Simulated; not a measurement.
# Calculated records

```json
{"subject": "Simulated STM of Cu(100)-(2x1)-P, top site", "lattice_ang": [[5.1053, 0.0, 0.0], [0.0, 2.5527, 0.0], [0.0, 0.0, 24.8523]], "atoms": [["Cu", 0.25, 0.5, 0.342], ["Cu", 0.75, 0.5, 0.342], ["Cu", 0.0, 0.0, 0.4146], ["Cu", 0.5, 0.0, 0.4146], ["Cu", 0.2565, 0.5, 0.4861], ["Cu", 0.7435, 0.5, 0.4861], ["Cu", 0.0, 0.0, 0.5541], ["Cu", 0.5, 0.0, 0.5622], ["P", 0.0, 0.0, 0.6412]], "method": "plane-wave DFT, PBE-D3(BJ), built-in PAW; Tersoff-Hamann images (and 3 further levels or steps)", "program": "unnamed code", "settings_of_one_run": "cutoff 420 eV, 12×24×1 k-mesh, Fermi-Dirac occupations, smearing width 0.05 eV, surface Cu(100)-(2x1)-P, top site, biases (-0.3, -1, -2, 0.3, 1, 2) V, heights (3.5) Å, PAW set soft 2", "cost": "6 runs, 13 min in all on 4 threads of Intel Xeon Platinum 8259CL at 2.50GHz (Skylake/Cascade Lake), shared host (the runs of this entry)", "notes": "The program’s warnings: published levels not confirmed and xc potential rough in thin density. The in-plane cell was held at the value typed in, not relaxed.", "results": {"work_function": "5.12 eV", "filled_states_sample_bias_minus_0p3_v_setpoint_the_mean_density_at_3p5_a": "corrugation 0.66 Å, highest over P", "filled_states_sample_bias_minus_1_v_setpoint_the_mean_density_at_3p5_a": "corrugation 0.60 Å, highest over P", "filled_states_sample_bias_minus_2_v_setpoint_the_mean_density_at_3p5_a": "corrugation 0.57 Å, highest over P", "empty_states_sample_bias_plus_0p3_v_setpoint_the_mean_density_at_3p5_a": "corrugation 0.75 Å, highest over P", "empty_states_sample_bias_plus_1_v_setpoint_the_mean_density_at_3p5_a": "corrugation 0.63 Å, highest over P", "empty_states_sample_bias_plus_2_v_setpoint_the_mean_density_at_3p5_a": "corrugation 0.56 Å, highest over P"}}
```

[Logs are printed without paths, hosts, clocks, repeated set-up lines and the standing remarks that a program may print on its own settings, such as how far it seeks lower states.]

[Hosts, paths, dates, database ids (printed as entryN), source tags and the programs' standing remarks are cut or masked in the printed files.]
